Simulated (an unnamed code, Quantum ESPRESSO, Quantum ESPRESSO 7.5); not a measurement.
**Band edges of 1T-PdTe2, 1 layer under strain**

How do the band edges of 1T-PdTe2, 1 layer move against the vacuum when the sheet is stretched?

Method: plane-wave DFT, PBE, GBRV ultrasoft pseudopotentials (geometry by the unnamed code with PAW datasets; geometry under PBE), in Quantum ESPRESSO 7.5.

### 1. Starting point

The cell holds 3 atoms: 2 Te and 1 Pd. Its edges and angles: a = 4.030 Å, b = 4.030 Å, c = 17.541 Å, α = 90.0°, β = 90.0°, γ = 120.0°. It derives from PdTe2. Vacuum lies along c.

### 2. Geometry from the unnamed code

A relaxation in the unnamed code fixes the structure of this slab for the runs on it.

The input, input.yaml:

```yaml
crystal:
  lattice:
    - [4.03, 0.0, 0.0]
    - [-2.015, 3.4900823773, 0.0]
    - [0.0, 0.0, 17.5409979667]
  atoms:
    - { symbol: Te, position: [0.6666666667, 0.3333333333, 0.4275697434] }
    - { symbol: Pd, position: [0.0, 0.0, 0.5] }
    - { symbol: Te, position: [0.3333333333, 0.6666666667, 0.5724302566] }
kpoints:
  mp_grid: { grid: [12, 12, 1] }
hamiltonian:
  xc: pbe
scf:
  occupations: { method: fermi_dirac, width: 0.05 }
  convergence: { dr2_threshold: 1.0e-08 }
efield:
  axis: 3
  dipole_correction: true
  ramp_position: 0.97
  ramp_width: 0.04
relax:
  f_tol: 0.01
  cell: { fix: [c, alpha, beta] }
output:
  write_potential: true
  write_density: true
  volumetric_format: npy
```

Started as:

```bash
$ dft run input.yaml --threads 4 --pin off --max-ram 8192MiB --backend cpu --events-out ev --progress --plain --runs-dir out
```

Numbers of over 12 decimals in the logs are rounded to 6 here.

The program printed:

```text
Warning: relax.cell: scf.convergence.dr2_threshold = 1e-8 eV is looser than the 3e-10 eV advised for a relaxation that steers and ends on the stress (1e-10 eV for each atom of the cell: 3). What an SCF threshold leaves in a stress goes as its square root, and in the free energy as the threshold itself, and one threshold admits the most on a small cell: [figures from the program's tests cut] Set scf.convergence.dr2_threshold to 3e-10 eV or tighter. The threshold is an SCF's pass mark: one that does not reach it within its budget of iterations ends unconverged, or closes short of it on a stop that the run arms, and scf.convergence.dr2_threshold's page says what that costs each kind of run
Engine: dft, aarch64-unknown-linux-gnu
Pseudopotentials: kind: paw
Pseudopotential: Te, paw, valence charge 16, recommended cutoff 420 eV (normal), Te.paw
Pseudopotential: Pd, paw, valence charge 18, recommended cutoff 420 eV (normal), Pd.paw
Functional definition: PBE
  parameter kappa = 0.804
  parameter beta = 0.066725
  exchange = pbe_x(kappa = kappa, mu = beta*pi^2/3)
  correlation = pbe_c(beta = beta)
Crystal: 3 atoms, lattice volume = 246.715 Å³
Basis set: ecut = 420 eV, 4871 PW (Γ), exchange–correlation on 54×54×240 points (8 copies of the dense FFT grid, shifted against one another)
Bands: 30, of which v1, the nominal top of the filled ones, is band 25 counted from 1 (24 counted from 0)
Symmetry: 6 space group operations
k-points: 19 of 144 (time reversal used)
Non-local potential: Te, projectors of the file, l = 0: 2, l = 1: 2, l = 2: 2, l = 3: 2
Non-local potential: Pd, projectors of the file, l = 0: 2, l = 1: 2, l = 2: 2, l = 3: 1
PAW form: soft (Blöchl's): semilocal exchange-correlation on the pseudo side does not see the compensation charge
PAW one-centre angular grid: Te, 590 points (default); XC on 64 Gauss nodes
PAW one-centre angular grid: Pd, 590 points (default); XC on 64 Gauss nodes
Initial density: superposition of atomic densities (neutral atoms: chi_scale 0, normalization atom), corrected by the library's trained network
Initial wavefunctions: pseudopotential atomic-orbital guess
Functional: x = pbe(κ = 0.804, μ = 0.219515), c = pbe(β = 0.066725)
SCF iter   1: F=—  HF=-20933.388137 eV  |F-HF|=—  |Δ(HF+E_count)|=         —  Δρ=2.21e-3  dr2=1.96e-2  ethr=1.77e-3  p=0.000 e·Å  D=2.37e-4 V/Å  ΔV_dip=-0.00 eV  dr2_dipole=1.30e-6  V_vac-E_F(+/−)=4.50/4.51 eV  ⟨swp⟩=9.3  Hψ=2952  notcnv=0
efield: sawtooth ramp at fractional position 0.9700 (set: `efield.ramp_position`, or a place that a band, a saddle search or an elastic batch's reference lends), width 0.0400; the density the first Hamiltonian is built on has a dipole p = 0.000 e·Å; the dipole correction subtracts the counter field D = 2.37e-4 V/Å, which shifts the + side's vacuum level by -0.00 eV against the − side's; the planar-averaged density in the ramp window peaks in size at 3.3e-5 e/Å³
preconditioner: auto → Resta (q_TF=auto, 2.091 Å⁻¹)  ε∞=2.8  [insulator: Δε(μ)=0.411 eV  Ē_g=8.319 eV  σ=0.050 eV  W_gap=0.97  n_scr=40 (ndim 8)  ℏωp=11.1 eV  f_vac=0.652  D(μ)=0.09/eV (n_scr^D=0)  ε∞_Penn≈2.8  vacuum switching on, ρ_ref=5.0e-3 e/Å³]
SCF iter   2: F=—  HF=-20933.388527 eV  |F-HF|=—  |Δ(HF+E_count)|=   3.90e-4  Δρ=2.29e-3  dr2=2.08e-2  ethr=3.91e-5  p=-0.000 e·Å  D=-9.43e-5 V/Å  ΔV_dip=0.00 eV  dr2_dipole=3.80e-6  V_vac-E_F(+/−)=4.51/4.51 eV  ⟨swp⟩=2.2  Hψ=1274  notcnv=0  defer=1
SCF iter   3: F=—  HF=-20933.385563 eV  |F-HF|=—  |Δ(HF+E_count)|=   2.96e-3  Δρ=4.48e-4  dr2=5.41e-4  ethr=3.91e-5  p=0.000 e·Å  D=1.12e-4 V/Å  ΔV_dip=-0.00 eV  dr2_dipole=3.67e-7  V_vac-E_F(+/−)=4.47/4.48 eV  ⟨swp⟩=2.0  Hψ=748  notcnv=0  defer=1
SCF iter   4: F=—  HF=-20933.385792 eV  |F-HF|=—  |Δ(HF+E_count)|=   2.28e-4  Δρ=1.60e-4  dr2=1.06e-4  ethr=1.08e-6  p=-0.000 e·Å  D=-2.50e-4 V/Å  ΔV_dip=0.00 eV  dr2_dipole=7.72e-6  V_vac-E_F(+/−)=4.43/4.43 eV  ⟨swp⟩=2.2  Hψ=869  notcnv=0  defer=1
SCF iter   5: F=—  HF=-20933.385792 eV  |F-HF|=—  |Δ(HF+E_count)|=   7.09e-7  Δρ=7.26e-5  dr2=9.03e-5  ethr=2.13e-7  p=0.001 e·Å  D=4.26e-4 V/Å  ΔV_dip=-0.01 eV  dr2_dipole=2.30e-5  V_vac-E_F(+/−)=4.42/4.43 eV  ⟨swp⟩=3.0  Hψ=1202  notcnv=0  defer=1
SCF iter   6: F=—  HF=-20933.385798 eV  |F-HF|=—  |Δ(HF+E_count)|=   6.01e-6  Δρ=4.37e-5  dr2=1.43e-5  ethr=1.81e-7  p=-0.000 e·Å  D=-1.39e-4 V/Å  ΔV_dip=0.00 eV  dr2_dipole=1.88e-6  V_vac-E_F(+/−)=4.43/4.42 eV  ⟨swp⟩=1.8  Hψ=591  notcnv=0  defer=1
SCF iter   7: F=—  HF=-20933.385806 eV  |F-HF|=—  |Δ(HF+E_count)|=   7.70e-6  Δρ=1.23e-5  dr2=5.98e-7  ethr=2.85e-8  p=-0.000 e·Å  D=-2.44e-5 V/Å  ΔV_dip=0.00 eV  dr2_dipole=5.78e-8  V_vac-E_F(+/−)=4.43/4.43 eV  ⟨swp⟩=2.0  Hψ=627  notcnv=0  defer=1
SCF iter   8: F=—  HF=-20933.385828 eV  |F-HF|=—  |Δ(HF+E_count)|=   2.21e-5  Δρ=3.25e-6  dr2=6.63e-8  ethr=1.20e-9  p=-0.000 e·Å  D=-6.43e-7 V/Å  ΔV_dip=0.00 eV  dr2_dipole=1.96e-11  V_vac-E_F(+/−)=4.43/4.43 eV  ⟨swp⟩=2.0  Hψ=773  notcnv=0  defer=1
SCF iter   9: F=-20933.385828 eV  HF=-20933.385828 eV  |F-HF|=1.52e-9  |Δ(HF+E_count)|=   1.51e-9  Δρ=9.41e-7  dr2=5.66e-9  ethr=2.00e-11  p=-0.000 e·Å  D=-9.37e-7 V/Å  ΔV_dip=0.00 eV  dr2_dipole=1.04e-11  V_vac-E_F(+/−)=4.43/4.43 eV  ⟨swp⟩=7.6  Hψ=3637  notcnv=0
SCF 1 converged in 9 iterations: F = -20933.385828 eV  dr2 = 5.66e-9
  greatest PAW one-centre occupation: 0.999 electrons in one spin orbital (limit 2), on the Pd atom at site 1 (counted from 0), in its partial waves of l = 0
relax step   1: F+E_penalty+E_count = -20933.38582802 eV  Δ(F+E_penalty+E_count) = +0.000e0 eV  max|allowed force component| = 1.014e0 eV/Å  Δτ_max = 0.0000 Å  P = +1.561 GPa  Ω = 246.715 Å³  fix = [c, alpha, beta]  reactions: c +1.673 GPa  (9 SCF iters, accepted)
Crystal: 3 atoms, lattice volume = 249.257 Å³
Basis set: ecut = 420 eV, 4907 PW (Γ), exchange–correlation on 54×54×240 points (8 copies of the dense FFT grid, shifted against one another)
Initial density: handed on by an earlier stage of this run
Initial wavefunctions: those handed on with the density
iter 1 solved again at ethr=7.54e-5 eV; its pass at ethr=3.10e-3 eV (dr2=3.77e-2 eV) is discarded
SCF iter   1: F=—  HF=-20933.419194 eV  |F-HF|=—  |Δ(HF+E_count)|=         —  Δρ=5.17e-3  dr2=4.01e-2  ethr=7.54e-5  p=-0.000 e·Å  D=-5.15e-6 V/Å  ΔV_dip=0.00 eV  dr2_dipole=1.44e-10  V_vac-E_F(+/−)=4.65/4.65 eV  ⟨swp⟩=1.7  Hψ=3516  notcnv=0
[...]
SCF iter   6: F=—  HF=-20933.491554 eV  |F-HF|=—  |Δ(HF+E_count)|=   2.84e-5  Δρ=1.79e-5  dr2=7.80e-6  ethr=9.02e-9  p=-0.000 e·Å  D=-1.13e-4 V/Å  ΔV_dip=0.00 eV  dr2_dipole=2.36e-6  V_vac-E_F(+/−)=4.52/4.52 eV  ⟨swp⟩=2.0  Hψ=774  notcnv=0
SCF iter   7: F=—  HF=-20933.491554 eV  |F-HF|=—  |Δ(HF+E_count)|=   3.83e-7  Δρ=9.95e-6  dr2=2.04e-6  ethr=9.02e-9  p=0.000 e·Å  D=6.17e-5 V/Å  ΔV_dip=-0.00 eV  dr2_dipole=5.93e-7  V_vac-E_F(+/−)=4.52/4.52 eV  ⟨swp⟩=1.9  Hψ=630  notcnv=0
SCF iter   8: F=—  HF=-20933.491554 eV  |F-HF|=—  |Δ(HF+E_count)|=   7.17e-8  Δρ=3.03e-6  dr2=1.54e-7  ethr=4.09e-9  p=0.000 e·Å  D=1.85e-5 V/Å  ΔV_dip=-0.00 eV  dr2_dipole=4.29e-8  V_vac-E_F(+/−)=4.52/4.52 eV  ⟨swp⟩=1.3  Hψ=576  notcnv=0
SCF iter   9: F=-20933.491554 eV  HF=-20933.491554 eV  |F-HF|=1.98e-9  |Δ(HF+E_count)|=   7.20e-9  Δρ=7.05e-7  dr2=3.54e-9  ethr=2.00e-11  p=0.000 e·Å  D=4.22e-6 V/Å  ΔV_dip=-0.00 eV  dr2_dipole=6.84e-10  V_vac-E_F(+/−)=4.52/4.52 eV  ⟨swp⟩=7.7  Hψ=3744  notcnv=0
SCF 3 converged in 9 iterations: F = -20933.491554 eV  dr2 = 3.54e-9
relax step   3: F+E_penalty+E_count = -20933.49155353 eV  Δ(F+E_penalty+E_count) = -7.478e-2 eV  max|allowed force component| = 1.002e-2 eV/Å  Δτ_max = 0.0927 Å  P = -0.060 GPa  Ω = 247.861 Å³  energy of the carried Pulay correction = -8.291e-5 eV  fix = [c, alpha, beta]  reactions: c +0.019 GPa  (9 SCF iters, accepted)
[...]
relax step   4: F+E_penalty+E_count = -20933.49214018 eV  Δ(F+E_penalty+E_count) = -5.866e-4 eV  max|allowed force component| = 8.550e-4 eV/Å  Δτ_max = 0.0058 Å  P = -0.025 GPa  Ω = 246.817 Å³  energy of the carried Pulay correction = -7.389e-6 eV  fix = [c, alpha, beta]  reactions: c +0.002 GPa  (8 SCF iters, accepted)
Initial wavefunctions: pseudopotential atomic-orbital guess (no wavefunctions were taken with the density)
iter 1 solved again at ethr=2.85e-6 eV; its pass at ethr=3.10e-3 eV (dr2=1.42e-3 eV) is discarded
SCF iter   1: F=—  HF=-20933.492093 eV  |F-HF|=—  |Δ(HF+E_count)|=         —  Δρ=3.92e-6  dr2=2.62e-8  ethr=2.85e-6  p=0.000 e·Å  D=2.37e-6 V/Å  ΔV_dip=-0.00 eV  dr2_dipole=1.63e-11  V_vac-E_F(+/−)=4.51/4.51 eV  ⟨swp⟩=3.0  Hψ=4281  notcnv=0
efield: sawtooth ramp at fractional position 0.9700 (set: `efield.ramp_position`, or a place that a band, a saddle search or an elastic batch's reference lends), width 0.0400; the density the first Hamiltonian is built on has a dipole p = 0.000 e·Å; the dipole correction subtracts the counter field D = 2.37e-6 V/Å, which shifts the + side's vacuum level by -0.00 eV against the − side's; the planar-averaged density in the ramp window peaks in size at 2.9e-6 e/Å³
eigensolver tolerance schedule: the retry pair's looser diagonalisation over-reported the residual by 54412.70 of it (diagonalisation noise at an unbounded share of the residual, at the tolerance the schedule requests for it); recorded, not acted on — ethr = c·dr2/N_el stays at c = 1.0e-1
preconditioner: auto → Resta (q_TF=auto, 2.091 Å⁻¹)  ε∞=2.9  [insulator: Δε(μ)=0.330 eV  Ē_g=8.077 eV  σ=0.050 eV  W_gap=0.91  n_scr=40 (ndim 8)  ℏωp=11.1 eV  f_vac=0.639  D(μ)=0.12/eV (n_scr^D=0)  ε∞_Penn≈2.9  vacuum switching on, ρ_ref=4.7e-3 e/Å³]
SCF iter   2: F=—  HF=-20933.492148 eV  |F-HF|=—  |Δ(HF+E_count)|=   5.51e-5  Δρ=4.15e-6  dr2=5.89e-8  ethr=5.23e-11  p=0.000 e·Å  D=3.25e-6 V/Å  ΔV_dip=-0.00 eV  dr2_dipole=8.32e-11  V_vac-E_F(+/−)=4.51/4.51 eV  ⟨swp⟩=4.2  Hψ=1758  notcnv=0
SCF iter   3: F=-20933.492148 eV  HF=-20933.492148 eV  |F-HF|=1.76e-9  |Δ(HF+E_count)|=   8.65e-9  Δρ=1.21e-6  dr2=2.43e-9  ethr=2.00e-11  p=0.000 e·Å  D=2.41e-6 V/Å  ΔV_dip=-0.00 eV  dr2_dipole=3.41e-12  V_vac-E_F(+/−)=4.51/4.51 eV  ⟨swp⟩=10.7  Hψ=4107  notcnv=0
SCF 5 converged in 3 iterations: F = -20933.492148 eV  dr2 = 2.43e-9
relax step   5: F+E_penalty+E_count = -20933.49214788 eV  Δ(F+E_penalty+E_count) = -7.696e-6 eV  max|allowed force component| = 8.599e-4 eV/Å  Δτ_max = 0.0000 Å  P = -0.025 GPa  Ω = 246.817 Å³  fix = [c, alpha, beta]  reactions: c +0.001 GPa  stress off target by 3.84e-2 GPa on what of the cell is left free  SCF on the basis re-selected at this cell (its energy is not comparable with the rows above)  (3 SCF iters)
basis re-selected at this cell: Δ(F+E_penalty+E_count) = -7.696e-6 eV, ΔP = -0.000 GPa vs the last step (what re-selecting the basis moved, of the pressure what is left beyond the Pulay correction that the steps carried, after the strain that the cell walked since its last selection, with what the two solves' SCF thresholds leave and, on support functions, any second-order correction that the steps lacked; it is no m [...]
WARN: The output density's exchange-correlation potential varies sharply where the density is thin. Do not read a vacuum level from v_tot or v_xc, or from such a field of the output density. On a cell that repeats whose density bears no net charge and no dipole along the vacuum's axis use v_es (v_loc + v_h of the components); under efield.dipole_correction with no amplitude use v_es + v_field, which holds any externa [...]
SCF converged after 3 iterations
Free energy (F): -20933.492148 eV
Harris-Foulkes:  -20933.492148 eV  (|F-HF|=1.76e-9)
Internal energy: -20933.490541 eV  (E = F + TS)
E sigma→0 (E₀):  -20933.491344 eV
Entropy (-TS):   -0.001607 eV (-0.536 meV/atom)
Fermi energy:    0.635734 eV
Dipole field:    D = 0.000005 V/Å  (p = 0.000006 e·Å, saw-weighted, corrected)
Work function:   Φ+ = 4.5105 eV   Φ− = 4.5106 eV
Levels:          The Fermi level and band energies are counted from a zero that moves with the ramp; work functions are not
--- Per-component energies (eV) ---
  E_band       = -1292.774085
  E_kinetic    = 873.213895
  E_local      = -31994.052160  (includes V_loc(G=0)·N_el)
  E_nonlocal   = -404.570811
  E_hartree    = 15870.388804
  E_xc         = -416.656262
  E_vxc        = -419.058501  (∫ρ·V_xc dr)
  E_paw        = -13074.675688  (= ΣΔE_a)
  E_vpaw       = -1089.080883  (= ΣTr[D̂ρ^β])
  E_aug_tail   = -0.000173  (compensation charges beyond the density's cutoff)
  E_efield     = 0.000000  (sawtooth field / dipole correction)
  E_vefield    = -0.000041  (∫n·V_field dr)
  E_ewald      = 8212.861854
  E_smearing   = -0.001607  (= −TS)
  E_closure    = -0.000000  (closes the sum)
  Σ components = -20933.492148   (vs F -20933.492148, Δ=0.00e0)
--- Forces (eV/Å), atoms counted from 1 ---
  atom   1  Te    -0.00000000    -0.00000000    -0.00085705
  atom   2  Pd    -0.00000000     0.00000000    -0.00000463
  atom   3  Te     0.00000000     0.00000000     0.00085900
  max |Σ_I F_I| component: 2.68e-6 eV/Å
--- Stress (GPa, compression-positive) ---
       -0.038427      -0.000000      -0.000000
       -0.000000      -0.038427      -0.000000
       -0.000000      -0.000000       0.001414
  P = ⅓ Tr σ = -0.0251 GPa (-0.251 kbar)
--- Band table (eV; the first three rows and the last of 19) ---
  k-point 0: bands = [... 21 lower, -1.4365, -0.1552, 0.5119, 0.5119, 2.1725, 2.1725, 4.3448, 4.5972, ... 1 higher]
  k-point 1: bands = [... 21 lower, -1.5091, -0.0613, 0.1905, 0.4105, 1.7599, 2.1121, 4.4910, 4.7980, ... 1 higher]
  k-point 2: bands = [... 21 lower, -1.7457, -0.4915, 0.1032, 0.2214, 0.9973, 2.0170, 4.7935, 5.0574, ... 1 higher]
  k-point 18: bands = [... 21 lower, -2.7086, -1.8753, -1.4769, -1.4769, 1.1178, 1.1178, 5.5412, 6.9743, ... 1 higher]
--- Relaxed structure (4 steps of the walk, 4 accepted, 1 SCFs on fresh bases) ---
  F+E_penalty+E_count = -20933.49214788 eV   max|allowed force component| = 8.599e-4 eV/Å   (the final SCF, on the basis selected at the relaxed cell)
  cell:  # Å, volume = 246.8166 Å³
    - [4.030833, 0.0, 0]
    - [-2.015416, 3.490803, 0]
    - [0, 0, 17.5409979667]
  atoms:
    - { symbol: Te, position: [0.666667, 0.333333, 0.421411] }
    - { symbol: Pd, position: [0, 0, 0.500000] }
    - { symbol: Te, position: [0.333333, 0.666667, 0.578589] }
```

Elapsed: 13 s, on 4 threads of Arm Neoverse V2, shared host; peak memory 0.56 GiB; 47 s of CPU time.

Relaxation path:

| step | energy less that of the first step (eV) | largest force component (eV/Å) | pressure (GPa) | volume (Å³) |
| --- | --- | --- | --- | --- |
| 1 | 0.0000 | 1.0135 | 1.56 | 246.71 |
| 2 | -0.0309 | 0.7162 | -1.28 | 249.26 |
| 3 | -0.1057 | 0.0100 | -0.06 | 247.86 |
| 4 | -0.1063 | 0.0009 | -0.02 | 246.82 |
| 5* | -0.1063 | 0.0009 | -0.03 | 246.82 |

Relaxation steps marked * repeat the geometry before them on a plane-wave basis chosen anew for their cell, so energy and pressure can jump there.

```csv
cell as run,before,after,change
a (Å),4.030,4.031,+0.0 %
b (Å),4.030,4.031,+0.0 %
```

The atoms that moved most (Å, along periodic axes as changes of fractional coordinates times the final cell, across vacuum about the mean position):

| atom | dx | dy | dz | length |
| --- | --- | --- | --- | --- |
| Te1 | 0.000 | 0.000 | -0.108 | 0.108 |
| Te3 | 0.000 | 0.000 | 0.108 | 0.108 |

Final coordinates:

```xyz
3
Lattice="4.0308 0.0000 0.0000 -2.0154 3.4908 0.0000 0.0000 0.0000 17.5410" Properties=species:S:1:pos:R:3
Te    2.0154    1.1636    7.3920
Pd    0.0000    0.0000    8.7705
Te    0.0000    2.3272   10.1490
```

Numbers from this step:

| Property | Result |
| --- | --- |
| free energy | -20933.4921 eV |
| energy at zero smearing | -20933.4913 eV |
| smearing term TS | 0.001607 eV |
| Fermi energy | 0.6357 eV |
| gap by band count | 0.3297 eV |
| symmetry operations | 6 |
| dipole along the normal | 6.34e-6 e·Å |
| vacuum level at the upper face over a Fermi level inside the gap | 4.511 eV |
| vacuum level at the lower face over a Fermi level inside the gap | 4.511 eV |

[end of part 1 of 3]

[Logs are printed without paths, hosts, clocks, repeated set-up lines and the standing remarks that a program may print on its own settings, such as how far it seeks lower states.]

[Hosts, paths, dates, database ids (printed as entryN), source tags and the programs' standing remarks are cut or masked in the printed files.]

[Maps of the electrostatic potential energy from the unnamed code leave out the sawtooth potential of an applied field or a dipole correction, so their vacuum need not be flat; planar profiles and work functions include it.]
